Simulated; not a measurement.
## SbAs (model cell, started as CsCl type): phonon inputs changed

Wanted: the effect of changed and faulty phonon settings on SbAs (model cell, started as CsCl type).

Calculated with an electronic-structure code; DFT PBEsol, scalar-relativistic, plane waves, PAW.

The structure was built from a prototype and need not be the compound's stable phase.

## (1) The structure

It takes space group Pm-3m (No. 221, cubic). The conventional cell has a = 3.525 Å, b = 3.525 Å, c = 3.525 Å, α = 90.00°, β = 90.00°, γ = 90.00°. Sb has 8 As at 3.05 Å nearest. Nearest to As lie 8 Sb at 3.05 Å. Farther neighbours are not listed.

## (2) Phonons on a q mesh

The cell comes from relaxations at this level that are not shown. Stability and thermal properties need the whole zone. Linear response on a 4×4×4 q mesh gives force constants as far as a supercell of that size would.

Input file input.yaml:

```yaml
crystal:
  lattice:
    - [3.5245974121, 0.0, 0.0]
    - [0.0, 3.5245974121, 0.0]
    - [0.0, 0.0, 3.5245974121]
  atoms:
    - { symbol: Sb, position: [0.0, 0.0, 0.0] }
    - { symbol: As, position: [0.5, 0.5, 0.5] }
kpoints:
  mp_grid: { grid: [12, 12, 12] }
hamiltonian:
  xc: pbesol
scf:
  occupations: { method: methfessel_paxton, width: 0.15 }
output:
  eigenvalues: true
phonons:
  method: dfpt
  qmesh: [4, 4, 4]
  temperatures: { t_max: 1000, t_step: 50 }
  qpath:
    path:
      - [[0.0, 0.0, 0.0], [0.0, 0.5, 0.0], [0.5, 0.5, 0.0], [0.0, 0.0, 0.0], [0.5, 0.5, 0.5], [0.0, 0.5, 0.0]]
      - [[0.5, 0.5, 0.5], [0.5, 0.5, 0.0]]
    npoints: 10
```

Launch:

```
$ dft run input.yaml --threads 4 --pin off --max-ram 7168MiB --backend cpu --events-out ev --progress --plain --runs-dir out
```

Numbers of over 12 decimals in the logs are rounded to 6 here.

What it wrote:

```text
Engine: dft, x86_64-unknown-linux-gnu
Pseudopotentials: kind: paw
Pseudopotential: Sb, paw, valence charge 15, recommended cutoff 420 eV (normal), Sb.paw
Pseudopotential: As, paw, valence charge 15, recommended cutoff 420 eV (normal), As.paw
Functional definition: PBEsol
  exchange = pbesol_x
  correlation = pbesol_c
Crystal: 2 atoms, lattice volume = 43.785 Å³
Basis set: ecut = 420 eV, 847 PW (Γ), exchange–correlation on 48×48×48 points (8 copies of the dense FFT grid, shifted against one another)
Bands: 19, of which v1, the nominal top of the filled ones, is band 15 counted from 1 (14 counted from 0)
Symmetry: 48 space group operations
k-points: 84 of 1728
Non-local potential: Sb, projectors of the file, l = 0: 2, l = 1: 2, l = 2: 2, l = 3: 2
Non-local potential: As, projectors of the file, l = 0: 2, l = 1: 2, l = 2: 3, l = 3: 1
PAW form: soft (Blöchl's): semilocal exchange-correlation on the pseudo side does not see the compensation charge
PAW frozen core: Sb, regenerated for the run's functional, and the local potential with it (the file was generated under x = pbe(κ = 0.804, μ = 0.219515), c = pbe(β = 0.066725))
PAW frozen core: As, regenerated for the run's functional, and the local potential with it (the file was generated under x = pbe(κ = 0.804, μ = 0.219515), c = pbe(β = 0.066725))
PAW one-centre angular grid: Sb, 590 points (default); XC on 64 Gauss nodes
PAW one-centre angular grid: As, 590 points (default); XC on 64 Gauss nodes
Initial density: superposition of atomic densities (neutral atoms: chi_scale 0, normalization atom), corrected by the library's trained network
Initial wavefunctions: pseudopotential atomic-orbital guess
Functional: x = pbesol(κ = 0.804, μ = 0.123457), c = pbesol(β = 0.046)
SCF iter   1: F=—  HF=-11220.596305 eV  |F-HF|=—  |Δ(HF+E_count)|=         —  Δρ=4.15e-3  dr2=1.41e-2  ethr=1.77e-3  ⟨swp⟩=5.4  Hψ=7375  notcnv=0
preconditioner: auto → Kerker (q_TF=auto, 2.562 Å⁻¹)  [metal: Δε(μ)=0.029 eV  Ē_g=9.591 eV  σ=0.150 eV  W_gap=0.16  n_scr=18 (ndim 8)  ℏωp=17.7 eV  f_vac=0.000  D(μ)=1.02/eV (n_scr^D=6)]
SCF iter   2: F=—  HF=-11220.592263 eV  |F-HF|=—  |Δ(HF+E_count)|=   4.04e-3  S|Δr|=    0.00e0  Δρ=2.28e-3  dr2=3.70e-3  ethr=4.68e-5  ⟨swp⟩=1.5  Hψ=2320  notcnv=0
SCF iter   3: F=—  HF=-11220.591293 eV  |F-HF|=—  |Δ(HF+E_count)|=   9.70e-4  S|Δr|=    0.00e0  Δρ=5.01e-4  dr2=1.93e-4  ethr=1.23e-5  ⟨swp⟩=2.2  Hψ=2862  notcnv=0
SCF iter   4: F=—  HF=-11220.591221 eV  |F-HF|=—  |Δ(HF+E_count)|=   7.13e-5  S|Δr|=    0.00e0  Δρ=2.38e-4  dr2=1.17e-5  ethr=6.42e-7  ⟨swp⟩=2.0  Hψ=2857  notcnv=0
SCF iter   5: F=—  HF=-11220.591220 eV  |F-HF|=—  |Δ(HF+E_count)|=   1.06e-6  S|Δr|=    0.00e0  Δρ=7.99e-5  dr2=1.77e-6  ethr=3.90e-8  ⟨swp⟩=2.0  Hψ=2436  notcnv=0
SCF iter   6: F=—  HF=-11220.591220 eV  |F-HF|=—  |Δ(HF+E_count)|=   4.97e-7  S|Δr|=    0.00e0  Δρ=1.52e-5  dr2=1.05e-7  ethr=5.91e-9  ⟨swp⟩=2.0  Hψ=2438  notcnv=0
SCF iter   7: F=—  HF=-11220.591220 eV  |F-HF|=—  |Δ(HF+E_count)|=   3.43e-9  S|Δr|=    0.00e0  Δρ=5.49e-6  dr2=1.13e-8  ethr=3.51e-10  ⟨swp⟩=1.1  Hψ=1598  notcnv=0
SCF iter   8: F=—  HF=-11220.591220 eV  |F-HF|=—  |Δ(HF+E_count)|=  9.55e-10  S|Δr|=    0.00e0  Δρ=9.49e-7  dr2=2.20e-10  ethr=3.77e-11  ⟨swp⟩=2.3  Hψ=2784  notcnv=0
SCF iter   9: F=-11220.591220 eV  HF=-11220.591220 eV  |F-HF|=9.09e-12  |Δ(HF+E_count)|=  5.64e-11  S|Δr|=    0.00e0  Δρ=1.63e-7  dr2=6.39e-12  ethr=1.00e-12  ⟨swp⟩=4.5  Hψ=8104  notcnv=0
SCF 1 converged in 9 iterations: F = -11220.591220 eV  dr2 = 6.39e-12
  greatest PAW one-centre occupation: 0.999 electrons in one spin orbital (limit 2), on the As atom at site 1 (counted from 0), in its partial waves of l = 2
Initial density: read from a saved state, or passed on in memory by an earlier SCF of this step, an earlier step, the calling program or the single point that the run made first
iter 1 solved again at ethr=7.38e-8 eV; its pass at ethr=3.10e-3 eV (dr2=2.22e-5 eV) is discarded
SCF iter   1: F=—  HF=-11220.591219 eV  |F-HF|=—  |Δ(HF+E_count)|=         —  Δρ=5.82e-7  dr2=6.15e-11  ethr=7.38e-8  ⟨swp⟩=2.8  Hψ=11138  notcnv=0
eigensolver tolerance schedule: the retry pair's looser diagonalisation over-reported the residual by 360063.08 of it (diagonalisation noise at an unbounded share of the residual, at the tolerance the schedule requests for it); recorded, not acted on — ethr = c·dr2/N_el stays at c = 1.0e-1
preconditioner: auto → Resta (q_TF=auto, 2.562 Å⁻¹)  ε∞=4.4  [insulator: Δε(μ)=0.125 eV  Ē_g=9.592 eV  σ=0.150 eV  W_gap=0.51  n_scr=18 (ndim 8)  ℏωp=17.7 eV  f_vac=0.000  D(μ)=1.08/eV (n_scr^D=6)  ε∞_Penn≈4.4]
SCF iter   2: F=—  HF=-11220.591220 eV  |F-HF|=—  |Δ(HF+E_count)|=   1.11e-6  S|Δr|=    0.00e0  Δρ=4.87e-7  dr2=4.53e-11  ethr=1.00e-12  ⟨swp⟩=3.6  Hψ=3895  notcnv=0
SCF iter   3: F=—  HF=-11220.591220 eV  |F-HF|=—  |Δ(HF+E_count)|=  2.18e-11  S|Δr|=    0.00e0  Δρ=3.26e-7  dr2=2.01e-11  ethr=1.00e-12  ⟨swp⟩=1.0  Hψ=1596  notcnv=0
SCF iter   4: F=-11220.591220 eV  HF=-11220.591220 eV  |F-HF|=5.46e-12  |Δ(HF+E_count)|=  1.09e-11  S|Δr|=    0.00e0  Δρ=1.03e-7  dr2=1.85e-12  ethr=1.00e-12  ⟨swp⟩=1.5  Hψ=3916  notcnv=0
SCF 2 converged in 4 iterations: F = -11220.591220 eV  dr2 = 1.85e-12
phonons: the bands overlap, so this run is a metal and interpolates without the dipole-dipole term. If the crystal is really an insulator or semiconductor, its LO-TO splitting is missing
NSCF: frozen V_eff on 84 k-points
NSCF: frozen V_eff on 196 k-points
DFPT response loops at q = (0, 0, 0) (fractional): preconditioner auto → Kerker (q_TF=auto, 2.562 Å⁻¹) (partly filled bands, converged f_vac=0.000); β = 1.00, the filter's whole step (`scf.mixing.beta` (0.50) is not read by the response loops under this deck's `scf.mixing.preconditioner`; to damp them name `kerker` or `kerker_dos`, under which they read `scf.mixing.beta`, and type it under 1.00, their step now; both keys bind the ground state too); Broyden in place of MSR1
NSCF: frozen V_eff on 1176 k-points
DFPT response loops at q = (0, 0, 0.25) (fractional): mixed as the last ones told, above
NSCF: frozen V_eff on 686 k-points
DFPT response loops at q = (0, 0, -0.5) (fractional): mixed as the last ones told, above
NSCF: frozen V_eff on 2016 k-points
DFPT response loops at q = (0, 0.25, 0.25) (fractional): mixed as the last ones told, above
NSCF: frozen V_eff on 1176 k-points
DFPT response loops at q = (0, 0.25, -0.5) (fractional): mixed as the last ones told, above
NSCF: frozen V_eff on 686 k-points
DFPT response loops at q = (0, -0.5, -0.5) (fractional): mixed as the last ones told, above
NSCF: frozen V_eff on 1872 k-points
DFPT response loops at q = (0.25, 0.25, 0.25) (fractional): mixed as the last ones told, above
NSCF: frozen V_eff on 2016 k-points
DFPT response loops at q = (0.25, 0.25, -0.5) (fractional): mixed as the last ones told, above
NSCF: frozen V_eff on 1176 k-points
DFPT response loops at q = (0.25, -0.5, -0.5) (fractional): mixed as the last ones told, above
NSCF: frozen V_eff on 392 k-points
DFPT response loops at q = (-0.5, -0.5, -0.5) (fractional): mixed as the last ones told, above
SCF converged after 9 iterations
Stability not checked: this state was not tested for a lower state beside it, because cold or Methfessel-Paxton smearing, or corrected tetrahedra, fill the levels in a way that the test cannot read (fill_not_monotonic; see scf.lower_state_search)
Free energy (F): -11220.591220 eV
Harris-Foulkes:  -11220.591220 eV  (|F-HF|=9.09e-12)
Internal energy: -11220.591602 eV  (E = F + TS)
E sigma→0 (E₀):  -11220.591315 eV
Entropy (-TS):   0.000382 eV (0.191 meV/atom)
Fermi energy:    12.518310 eV
--- Per-component energies (eV) ---
  E_band       = -331.741138
  E_kinetic    = 310.405286
  E_local      = -2847.625429  (includes V_loc(G=0)·N_el)
  E_nonlocal   = -305.201304
  E_hartree    = 1473.735829
  E_xc         = -217.061806
  E_vxc        = -176.916944  (∫ρ·V_xc dr)
  E_paw        = -6290.845206  (= ΣΔE_a)
  E_vpaw       = -259.874265  (= ΣTr[D̂ρ^β])
  E_aug_tail   = 0.000006  (compensation charges beyond the density's cutoff)
  E_ewald      = -3345.297265
  E_core_change = 1.298286  (= ΣΔE_core)
  E_smearing   = 0.000382  (= −TS)
  E_closure    = 0.000000  (closes the sum)
  Σ components = -11220.591220   (vs F -11220.591220, Δ=0.00e0)
--- Band table (eV; the first three rows and the last of 84) ---
  k-point 0: bands = [... 11 lower, 6.6076, 10.4033, 10.4033, 10.4033, 15.8568, 15.8568, 18.6991, 18.6991]
  k-point 1: bands = [... 11 lower, 6.3228, 10.3557, 10.4888, 10.4888, 15.9315, 16.3857, 18.3064, 18.4236]
  k-point 2: bands = [... 11 lower, 5.5537, 10.3763, 10.7434, 10.7434, 16.1555, 17.0148, 17.6838, 17.6838]
  k-point 83: bands = [... 11 lower, 5.2993, 9.4026, 9.4026, 9.4026, 9.5888, 9.5888, 9.5888, 28.6199]
--- Phonons (Γ-DFPT): 2 representative perturbations + reference (Σ response iterations 6) ---
  ASR residual: 7.353e-5 → 0.000e0 eV/Å²; symmetrization residual: 1.472e-5 eV/Å²
  ASR residual per site (eV/Å²): 1.65e-5 7.35e-5
  Γ frequencies (cm⁻¹): 0.00 0.00 0.00 22.26 22.26 22.26
--- Phonons (arbitrary-q DFPT): 10 irreducible q on the 4×4×4 mesh ---
  q = [0.0000, 0.0000, 0.0000] (star 1, of the zone-centre solve; hermiticity 3.48e-4, symmetrization 5.75e-10): -0.00 -0.00 0.00 22.26 22.26 22.26
  q = [0.0000, 0.0000, 0.2500] (star 6, 4 solved perturbations in 1848 linear systems a pass and spin channel, the states on 588 of 1728 k-point pairs; hermiticity 2.62e-5, symmetrization 1.38e-11): -18.38 -18.38 40.02 40.02 51.12 81.34
  q = [0.0000, 0.0000, -0.5000] (star 3, 4 solved perturbations in 1078 linear systems a pass and spin channel, the states on 343 of 1728 k-point pairs; hermiticity 4.50e-10, symmetrization 5.25e-10): 34.46 34.46 49.60 49.60 116.93 122.79
  q = [0.0000, 0.2500, 0.2500] (star 12, 4 solved perturbations in 3108 linear systems a pass and spin channel, the states on 1008 of 1728 k-point pairs; hermiticity 3.48e-5, symmetrization 2.62e-12): -36.14 -24.26 32.72 45.17 48.07 106.75
  q = [0.0000, 0.2500, -0.5000] (star 12, 6 solved perturbations on 588 of 1728 k-point pairs; hermiticity 1.06e-5, symmetrization 7.98e-8): -67.68 -34.52 53.75 55.64 96.40 101.28
  q = [0.0000, -0.5000, -0.5000] (star 3, 4 solved perturbations in 1078 linear systems a pass and spin channel, the states on 343 of 1728 k-point pairs; hermiticity 1.58e-5, symmetrization 3.14e-10): -100.26 -72.17 49.79 49.79 77.69 77.69
  q = [0.2500, 0.2500, 0.2500] (star 8, 2 solved perturbations on 936 of 1728 k-point pairs; hermiticity 1.97e-5, symmetrization 9.01e-12): 37.99 64.01 64.01 66.22 78.05 78.05
  q = [0.2500, 0.2500, -0.5000] (star 12, 4 solved perturbations in 3108 linear systems a pass and spin channel, the states on 1008 of 1728 k-point pairs; hermiticity 2.20e-5, symmetrization 6.76e-9): 35.48 46.75 75.20 90.58 94.36 96.33
  q = [0.2500, -0.5000, -0.5000] (star 6, 4 solved perturbations in 1848 linear systems a pass and spin channel, the states on 588 of 1728 k-point pairs; hermiticity 1.75e-5, symmetrization 2.11e-9): 44.09 57.65 72.22 72.22 81.65 81.65
  q = [-0.5000, -0.5000, -0.5000] (star 1, 2 solved perturbations on 196 of 1728 k-point pairs; hermiticity 1.89e-11, symmetrization 9.43e-12): 100.04 100.04 100.04 124.00 124.00 124.00
  sum rule: each row above includes the acoustic sum rule's correction from the zone centre's row sums; it moved no ω² by more than (0.52 cm⁻¹)²
  mesh force constants: q→R imaginary residual 1.42e-18; ASR residual 7.353e-5 → 0.000e0 eV/Å²; symmetrization residual 8.882e-16 eV/Å²
  interpolated dispersion: 62 rows × 6 modes
  density of states and harmonic sums: on the 20×20×20 q-mesh, interpolated from the force constants of a 4×4×4 supercell (no non-analytic term)
  largest difference from the sums on the solved wave vectors: F 4.20e-2 eV, S 4.52e-5 and C_V 4.91e-6 eV/K
  zero-point energy: 0.020215 eV/cell   skipped modes (ω ≤ 0): 293, of them read as no rigid motion or as one in doubt: 290 (1.041e0 modes/cell left out, lowest -100.26 cm⁻¹)   left out of the sums: 1.74e-1 of the cell's modes: C_V's classical limit lies that fraction below 3 k_B per atom; for a crystal, a wire or a layer, F and S can be off by more, and a phonons.interpolated_qmesh denser along its periods is the remedy for the sampling
```

It took 7.6 min on 4 threads of Intel Xeon 6975P-C (Granite Rapids), shared host; peak memory 2.4 GiB; 21 min of CPU time.

Reading the cycles: dr2 is the Hartree energy of the density residual (eV), the measure of convergence; HF is the Harris–Foulkes estimate of the energy, which meets the free energy F at convergence.

This step gave:

```
volume per atom                                         : 21.89 Å³
gap on the k-mesh                                       : 0 eV
sum-rule residual before enforcement                    : 7.35e-5 eV/Å²
lowest frequency on the path                            : -100.3 cm⁻¹
point group                                             : m-3m
highest frequency on the path or at a solved wavevector : 124 cm⁻¹
highest optical mode at the zone centre (no LO-TO term) : 22.26 cm⁻¹
lowest optical zone-centre mode                         : 22.26 cm⁻¹
lowest mode on the q mesh (acoustic modes at Γ apart)   : -100.3 cm⁻¹
```

Frequencies (cm⁻¹) solved at each irreducible wavevector; negative means imaginary. Frequencies by wavevector, by row:

| q in reciprocal lattice units | star | mode 1 | mode 2 | mode 3 | mode 4 | mode 5 | mode 6 |
| --- | --- | --- | --- | --- | --- | --- | --- |
| 0 0 0 | 1 | 0 | 0 | 0 | 22.3 | 22.3 | 22.3 |
| 0 0 0.25 | 6 | -18.4 | -18.4 | 40 | 40 | 51.1 | 81.3 |
| 0 0 -0.5 | 3 | 34.5 | 34.5 | 49.6 | 49.6 | 116.9 | 122.8 |
| 0 0.25 0.25 | 12 | -36.1 | -24.3 | 32.7 | 45.2 | 48.1 | 106.8 |
| 0 0.25 -0.5 | 12 | -67.7 | -34.5 | 53.8 | 55.6 | 96.4 | 101.3 |
| 0 -0.5 -0.5 | 3 | -100.3 | -72.2 | 49.8 | 49.8 | 77.7 | 77.7 |
| 0.25 0.25 0.25 | 8 | 38 | 64 | 64 | 66.2 | 78 | 78 |
| 0.25 0.25 -0.5 | 12 | 35.5 | 46.8 | 75.2 | 90.6 | 94.4 | 96.3 |
| 0.25 -0.5 -0.5 | 6 | 44.1 | 57.6 | 72.2 | 72.2 | 81.7 | 81.7 |
| -0.5 -0.5 -0.5 | 1 | 100 | 100 | 100 | 124 | 124 | 124 |

Symmetry leaves 10 wavevectors to solve. The lowest mode among them, the acoustic zeros apart, lies at q = (0, -0.5, -0.5) and is imaginary, 100.3i cm⁻¹, so the energy falls along it.

## (3) Test: a typed displacement of 0.002 Å

The change under test: a typed displacement of 0.002 Å. A short step drowns in force noise and a long one picks up anharmonic terms. Against the base run the input also has finite displacements, to which this key belongs, in place of linear response, in a 2×2×2 supercell.

Changes to input.yaml since step 2:

```diff
@@ -17,4 +17,4 @@
 phonons:
-  method: dfpt
-  qmesh: [4, 4, 4]
+  method: fd
+  supercell: [2, 2, 2]
   temperatures: { t_max: 1000, t_step: 50 }
@@ -25 +25,2 @@
     npoints: 10
+  amplitude: 0.002
```

What it wrote:

```text
[...]
Crystal: 16 atoms, lattice volume = 350.283 Å³
Basis set: ecut = 420 eV, 6859 PW (Γ), exchange–correlation on 96×96×96 points (8 copies of the dense FFT grid, shifted against one another)
Bands: 146, of which v1, the nominal top of the filled ones, is band 120 counted from 1 (119 counted from 0)
Symmetry: 384 space group operations
k-points: 20 of 216
[...]
SCF iter   1: F=—  HF=-89764.729758 eV  |F-HF|=—  |Δ(HF+E_count)|=         —  Δρ=1.58e-8  dr2=9.48e-13  ethr=1.00e-12  ⟨swp⟩=3.0  Hψ=7380  notcnv=0
[...]
SCF iter   2: F=-89764.729758 eV  HF=-89764.729758 eV  |F-HF|=0.00e0  |Δ(HF+E_count)|=  2.91e-11  S|Δr|=    0.00e0  Δρ=9.89e-9  dr2=3.80e-13  ethr=1.00e-12  ⟨swp⟩=2.1  Hψ=5402  notcnv=0
SCF 1 converged in 2 iterations: F = -89764.729758 eV  dr2 = 3.80e-13
[...]
Crystal: 2 atoms, lattice volume = 43.785 Å³
Basis set: ecut = 420 eV, 847 PW (Γ), exchange–correlation on 48×48×48 points (8 copies of the dense FFT grid, shifted against one another)
Bands: 19, of which v1, the nominal top of the filled ones, is band 15 counted from 1 (14 counted from 0)
Symmetry: 48 space group operations
k-points: 84 of 1728
[...]
SCF iter   2: F=-11220.591220 eV  HF=-11220.591220 eV  |F-HF|=3.27e-11  |Δ(HF+E_count)|=   6.92e-6  S|Δr|=    0.00e0  Δρ=3.95e-7  dr2=3.07e-11  ethr=1.00e-12  ⟨swp⟩=5.6  Hψ=6914  notcnv=0
SCF 2 converged in 2 iterations: F = -11220.591220 eV  dr2 = 3.07e-11
[...]
Symmetry: 6 space group operations
k-points: 32 of 216 (time reversal used)
[...]
SCF iter   6: F=-89764.729755 eV  HF=-89764.729755 eV  |F-HF|=0.00e0  |Δ(HF+E_count)|=    0.00e0  S|Δr|=    0.00e0  Δρ=2.80e-8  dr2=2.31e-12  ethr=1.00e-12  ⟨swp⟩=5.0  Hψ=18210  notcnv=0
SCF 3 converged in 6 iterations: F = -89764.729755 eV  dr2 = 2.31e-12
[...]
SCF iter   6: F=-89764.729756 eV  HF=-89764.729756 eV  |F-HF|=1.46e-11  |Δ(HF+E_count)|=  1.46e-11  S|Δr|=    0.00e0  Δρ=2.01e-8  dr2=1.09e-12  ethr=1.00e-12  ⟨swp⟩=5.0  Hψ=17975  notcnv=0
SCF 4 converged in 6 iterations: F = -89764.729756 eV  dr2 = 1.09e-12
SCF converged after 2 iterations
[...]
Free energy (F): -89764.729758 eV
[...]
Internal energy: -89764.732817 eV  (E = F + TS)
E sigma→0 (E₀):  -89764.730523 eV
Entropy (-TS):   0.003058 eV (0.191 meV/atom)
Fermi energy:    12.518310 eV
[...]
--- Band table (eV; the first three rows and the last of 20) ---
  k-point 0: bands = [... 116 lower, 12.8884, 12.8884, 12.8884, 12.8884, 13.0569, 13.0569, 13.0569, 13.6919, ... 22 higher]
  k-point 1: bands = [... 116 lower, 12.4047, 12.4047, 12.9328, 12.9328, 13.2168, 13.6254, 13.6254, 13.6823, ... 22 higher]
  k-point 2: bands = [... 116 lower, 11.8356, 11.8356, 12.2055, 13.0594, 13.0594, 13.4500, 13.4556, 13.4556, ... 22 higher]
  k-point 19: bands = [... 116 lower, 11.5099, 11.5099, 11.5099, 11.5099, 14.4579, 14.4579, 14.4579, 14.4579, ... 22 higher]
--- Phonons: 2 displaced members + reference (amplitude 0.002 Å, Σ member SCF iterations 12) ---
  symmetry images taken by strict's conditions (phonons.symmetry_images: auto; settled by no image being taken that strict refuses)
  ASR residual: 4.822e-5 → 0.000e0 eV/Å²; symmetrization residual: 3.733e-6 eV/Å²
  largest component of a force at the reference: 1.0e-28 eV/Å
  ASR residual per site (eV/Å²): 4.82e-5 1.78e-5
  Γ frequencies (cm⁻¹): 0.00 0.00 0.00 22.24 22.24 22.24
[...]
```

It took 70 s on 4 threads; peak memory 2.3 GiB; 4.5 min of CPU time.

This step gave:

```yaml
atoms_in_the_supercell: 16
sum_rule_residual_before_enforcement: 4.82e-5 eV/Å²
highest_optical_mode_at_the_zone_centre_no_lo_to_term: 22.24 cm⁻¹
lowest_optical_zone_centre_mode: 22.24 cm⁻¹
```

Patterns of degenerate modes are one choice out of their space. The modes at Γ (shares of kinetic energy by element, %):

```
mode  frequency (cm⁻¹)  symmetry  Sb %  As %
   1               0.0  acoustic    62    38
   2               0.0  acoustic    62    38
   3               0.0  acoustic    62    38
   4              22.2       T1u    38    62
   5              22.2       T1u    38    62
   6              22.2       T1u    38    62
```

Displacements in mode 4 (22.2 cm⁻¹), the largest set to 1:
```
Sb1  0.00  0.07 -0.62
As2  0.00 -0.12  1.00
```

With finite displacements and a typed displacement of 0.002 Å in place of linear response, the modes at Γ move by less than 0.1 cm⁻¹.

[end of part 1 of 2]

[Logs are printed without paths, hosts, clocks, repeated set-up lines and the standing remarks that a program may print on its own settings, such as how far it seeks lower states.]

[Hosts, paths, dates, database ids (printed as entryN), source tags and the programs' standing remarks are cut or masked in the printed files.]
